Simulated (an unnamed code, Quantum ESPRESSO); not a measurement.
# HfO2 (Fm-3m): from the cell to the phonon bands, part 3 of 4

Aim: the phonon dispersion of HfO2 (Fm-3m), checked by a second program.

Quantum ESPRESSO 7.5; DFT LDA, scalar-relativistic, plane waves, JTH PAW pseudopotentials.

So far, highest frequency (cm⁻¹): step 8 (interpolated phonon bands) 718. The relaxed cell has a = 4.978 Å (conventional setting).

## 10. Zone-centre analysis

A rigid shift of the crystal must cost nothing, but grids and finite bases break this; the acoustic sum rule is imposed before the matrix is diagonalised again. With Born charges the intensities follow, and the static dielectric tensor.

Contents of dynmat.in:

```
 &input
    fildyn='x.dyn1',
    asr='simple',
    fileig='dynmat.eig',
    lperm=.true.,
 /
```

Launch:

```bash
dynmat.x -in dynmat.in > dynmat.out
```

Numbers of over 12 decimals in the logs are rounded to 6 here.

Log:

```text
[banner, memory and clock lines left out]
Program DYNMAT v.7.5

     Reading Dynamical Matrix from file x.dyn1
     ...Force constants read
     ...epsilon and Z* read
     A direction for q was not specified:TO-LO splitting will be absent

     Polarizability (A^3 units)
     multiply by 0.410765 for Clausius-Mossotti correction
        10.562808   -0.000000   -0.000000
        -0.000000   10.562808    0.000000
        -0.000000    0.000000   10.562808

     IR activities are in (D/A)^2/amu units

# mode   [cm-1]    [THz]      IR
    1     -0.00   -0.0000    0.0000
    2      0.00    0.0000    0.0000
    3      0.00    0.0000    0.0000
    4    267.57    8.0216   25.9975
    5    267.57    8.0216   25.9975
    6    267.57    8.0216   25.9975
    7    608.42   18.2400    0.0000
    8    608.42   18.2400    0.0000
    9    608.42   18.2400    0.0000

Electronic dielectric permittivity tensor (relative, adimensional)
         5.303444   -0.000000   -0.000000
        -0.000000    5.303444    0.000000
        -0.000000    0.000000    5.303444

 ... with zone-center polar mode contributions
        30.412793   -0.000000    0.000000
        -0.000000   30.412793    0.000000
         0.000000    0.000000   30.412793

[end of the log left out, with the tail of the file of modes that dynmat.x writes under the same name]
```

Hardware: 1 thread of Arm Neoverse V2, shared host.

Read from the output:

| Property | Result |
| --- | --- |
| mean static dielectric constant | 30.41 |

Unit eigenvectors of the mass-weighted matrix after the sum rule; no LO-TO term. The modes at Γ (shares of kinetic energy by element, %):

```csv
mode,frequency (cm⁻¹),symmetry,Hf %,O %
1,0.0,acoustic,85,15
2,0.0,acoustic,85,15
3,0.0,acoustic,85,15
4,267.6,T1u,15,85
5,267.6,T1u,15,85
6,267.6,T1u,15,85
7,608.4,T2g,0,100
8,608.4,T2g,0,100
9,608.4,T2g,0,100
```

Displacements in mode 5 (267.6 cm⁻¹), the largest set to 1:
```
Hf1 -0.18  0.03  0.00
O2   1.00 -0.16 -0.01
O3   1.00 -0.16 -0.01
```

Displacements in mode 9 (608.4 cm⁻¹), the largest set to 1:
```
Hf1  0.00  0.00  0.00
O2   1.00 -0.03  0.00
O3  -1.00  0.03  0.00
```

Degenerate modes summed, no LO-TO term. Infrared lines, with heights relative to the strongest:

```csv
position (cm⁻¹),lines merged,label,"IR intensity, relative"
268,3,T1u,100
608,3,T2g,0.0
```

Static dielectric tensor (ions relaxed, fixed cell):

```
30.41  0.00  0.00
 0.00 30.41  0.00
 0.00  0.00 30.41
```

The rule moves no optical mode by more than 0.1 cm⁻¹.

## 11. Sum rules set otherwise: a sum rule for molecules or wires on a crystal

This rule also removes rotations, which suits molecules and not a crystal; it is tried to see the harm.

Contents of dynmat.in:

```
 &input
    fildyn='x.dyn1',
    asr='zero-dim',
    fileig='dynmat.eig',
    lperm=.true.,
 /
```

Launch:

```bash
dynmat.x -in dynmat.in > dynmat.out
```

Log:

```text
[banner, memory and clock lines left out]
Program DYNMAT v.7.5

     Reading Dynamical Matrix from file x.dyn1
     ...Force constants read
     ...epsilon and Z* read
     Acoustic Sum Rule: || Z*(ASR) - Z*(orig)|| =    7.239818E+00
     Acoustic Sum Rule: ||dyn(ASR) - dyn(orig)||=    5.031941E-01
     A direction for q was not specified:TO-LO splitting will be absent

     Polarizability (A^3 units)
     multiply by 0.410765 for Clausius-Mossotti correction
        10.562808   -0.000000   -0.000000
        -0.000000   10.562808    0.000000
        -0.000000    0.000000   10.562808

     IR activities are in (D/A)^2/amu units

# mode   [cm-1]    [THz]      IR
    1     -0.00   -0.0000    0.0000
    2     -0.00   -0.0000    0.0000
    3      0.00    0.0000    0.0000
    4      0.00    0.0000    0.0000
    5      0.00    0.0000    0.0000
    6    267.57    8.0216   25.9975
    7    462.88   13.8769   20.9717
    8    462.88   13.8769   20.9717
    9    608.42   18.2398    0.0000

Electronic dielectric permittivity tensor (relative, adimensional)
         5.303444   -0.000000   -0.000000
        -0.000000    5.303444    0.000000
        -0.000000    0.000000    5.303444

 ... with zone-center polar mode contributions
        18.185157   -6.113577   -6.113577
        -6.113577   18.185157    6.113577
        -6.113577    6.113577   18.185157

[end of the log left out, with the tail of the file of modes that dynmat.x writes under the same name]
```

The run ended normally, but on settings that are not sound.

The fault: a sum rule for molecules or wires on a crystal; 2 optical modes are projected out to zero frequency, as if they were rotations, and the static dielectric tensor is spoilt.

For a crystal the rule has to be 'simple' or 'crystal'.

Zone-centre frequencies as printed; negative means imaginary. Modes:

```csv
mode,frequency (cm⁻¹)
1,0
2,0
3,0
4,0
5,0
6,267.6
7,462.9
8,462.9
9,608.4
```

## 12. Sum rules set otherwise (asr no)

Without the rule the raw error of the acoustic modes shows.

Contents of dynmat.in:

```
 &input
    fildyn='x.dyn1',
    asr='no',
    fileig='dynmat.eig',
    lperm=.true.,
 /
```

Launch:

```bash
dynmat.x -in dynmat.in > dynmat.out
```

Log:

```text
[banner, memory and clock lines left out]
Program DYNMAT v.7.5

     Reading Dynamical Matrix from file x.dyn1
     ...Force constants read
     ...epsilon and Z* read
     A direction for q was not specified:TO-LO splitting will be absent

     Polarizability (A^3 units)
     multiply by 0.410765 for Clausius-Mossotti correction
        10.562808   -0.000000   -0.000000
        -0.000000   10.562808    0.000000
        -0.000000    0.000000   10.562808

     IR activities are in (D/A)^2/amu units

# mode   [cm-1]    [THz]      IR
    1     -0.39   -0.0117    0.0000
    2     -0.39   -0.0117    0.0000
    3     -0.39   -0.0117    0.0000
    4    267.56    8.0213   26.0051
    5    267.56    8.0213   26.0051
    6    267.56    8.0213   26.0051
    7    608.42   18.2398    0.0000
    8    608.42   18.2398    0.0000
    9    608.42   18.2398    0.0000

Electronic dielectric permittivity tensor (relative, adimensional)
         5.303444   -0.000000   -0.000000
        -0.000000    5.303444    0.000000
        -0.000000    0.000000    5.303444

 ... with zone-center polar mode contributions
        30.421518    0.000000   -0.000000
         0.000000   30.421518   -0.000000
        -0.000000   -0.000000   30.421518

[end of the log left out, with the tail of the file of modes that dynmat.x writes under the same name]
```

Read from the output:

```yaml
mean_static_dielectric_constant: 30.42
```

Zone-centre frequencies as printed; negative means imaginary. Modes:

```csv
mode,frequency (cm⁻¹)
1,-0.39
2,-0.39
3,-0.39
4,267.6
5,267.6
6,267.6
7,608.4
8,608.4
9,608.4
```

Against the first rule no mode moves by more than 0.4 cm⁻¹.

## 13. Modes along a direction of q (1 0 0)

A longitudinal polar mode sets up a macroscopic field that stiffens it; the term hangs on the direction from which q goes to zero.

Contents of dynmat.in:

```
 &input
    fildyn='x.dyn1',
    asr='simple',
    fileig='dynmat.eig',
    q(1)=1.0,
    q(2)=0.0,
    q(3)=0.0,
 /
```

Launch:

```bash
dynmat.x -in dynmat.in > dynmat.out
```

Log:

```text
[banner, memory and clock lines left out]
Program DYNMAT v.7.5

     Reading Dynamical Matrix from file x.dyn1
     ...Force constants read
     ...epsilon and Z* read

     Polarizability (A^3 units)
     multiply by 0.410765 for Clausius-Mossotti correction
        10.562808   -0.000000   -0.000000
        -0.000000   10.562808    0.000000
        -0.000000    0.000000   10.562808

     IR activities are in (D/A)^2/amu units

# mode   [cm-1]    [THz]      IR
    1     -0.00   -0.0000    0.0000
    2      0.00    0.0000    0.0000
    3      0.00    0.0000    0.0000
    4    267.57    8.0216   25.9975
    5    267.57    8.0216   25.9975
    6    608.42   18.2400    0.0000
    7    608.42   18.2400    0.0000
    8    608.42   18.2400    0.0000
    9    640.75   19.2091   25.9975

[end of the log left out, with the tail of the file of modes that dynmat.x writes under the same name]
```

Hardware: 1 thread.

Read from the output:

| Quantity | Value |
| --- | --- |
| highest mode moved by the LO-TO term | 640.8 cm⁻¹ |

Zone-centre frequencies as printed; negative means imaginary. Modes:

```csv
mode,frequency (cm⁻¹)
1,0
2,0
3,0
4,267.6
5,267.6
6,608.4
7,608.4
8,608.4
9,640.8
```

The field moves one mode, from 268 to 641 cm⁻¹; the others stay.

## 14. The dispersion under another sum rule (asr all)

The sum rule corrects the force constants themselves, so it can shift branches at any wavevector, low ones most.

Contents of matdyn.in:

```
 &input
    asr='all',
    flfrc='x.fc',
    flfrq='x.freq',
    flvec='x.modes',
    q_in_band_form=.true.,
    q_in_cryst_coord=.true.,
 /
8
  0.0000000   0.0000000   0.0000000   8  ! GAMMA
  0.0000000   0.5000000   0.5000000   8  ! X
  0.0000000   0.6250000   0.3750000   1  ! U
 -0.3750000   0.3750000  -0.0000000   8  ! K
  0.0000000   0.0000000   0.0000000   8  ! GAMMA
 -0.0000000   0.5000000  -0.0000000   8  ! L
 -0.2500000   0.5000000   0.2500000   8  ! W
  0.0000000   0.5000000   0.5000000   1  ! X
```

Launch:

```bash
matdyn.x -in matdyn.in > matdyn.out
```

Log:

```text
[banner, memory and clock lines left out]
Program MATDYN v.7.5

 mass for atomic type   1 not given; uses mass from file x.fc
 mass for atomic type   2 not given; uses mass from file x.fc

     WARNING: To use asr = 'all' for infrared-active solids, i.e., solids with nonzero
     Born effective charge, one must set read_lr = .true. in the matdyn.x input. Also,
     the flfrc file must have been constructed with write_lr = .true. in the q2r.x input.
     If the system is infrared inactive and you have nonzero Born effective charge due to
     numerical noise, you can ignore this warning.

 Norm of the difference between old and new effective charges:    1e-07

 Huang before:    1   1   1   2,   residual stress:   1e-16
 Huang before:    1   1   1   3,   residual stress:  -1e-16
 Huang before:    1   1   2   2,   residual stress:  -4.7e-15
 Huang before:    1   1   2   3,   residual stress:   1e-16
 Huang before:    1   1   3   3,   residual stress:  -2e-15
 Huang before:    1   2   1   3,   residual stress:   0.000000
 Huang before:    1   2   2   2,   residual stress:  -0.000000
 Huang before:    1   2   2   3,   residual stress:  -0.000000
 Huang before:    1   2   3   3,   residual stress:   1e-16
 Huang before:    1   3   2   2,   residual stress:   2e-16
 Huang before:    1   3   2   3,   residual stress:  -0.000000
 Huang before:    1   3   3   3,   residual stress:   2.1e-15
 Huang before:    2   2   2   3,   residual stress:  -0.000000
 Huang before:    2   2   3   3,   residual stress:   7e-16
 Huang before:    2   3   3   3,   residual stress:   3e-16

 Norm of the difference between old and new force-constants:   2.19235e-06

   You are using asr="all", please consider citing C. Lin, S. Ponc\'e and N. Marzari, npj Comput Mater 8, 236 (2022).
```

At the labelled points the branches move by no more than 0.2 cm⁻¹. The log warns that this rule wants the long-range part of the force constants stored apart (write_lr, read_lr) in a polar crystal, which was not done.

[end of part 3 of 4]

[Host names and launcher messages were left out of these logs when they were recorded.]

[Logs are printed without paths, hosts, clocks, repeated set-up lines and the standing remarks that a program may print on its own settings, such as how far it seeks lower states.]

[Hosts, paths, dates, database ids (printed as entryN), source tags and the programs' standing remarks are cut or masked in the printed files.]
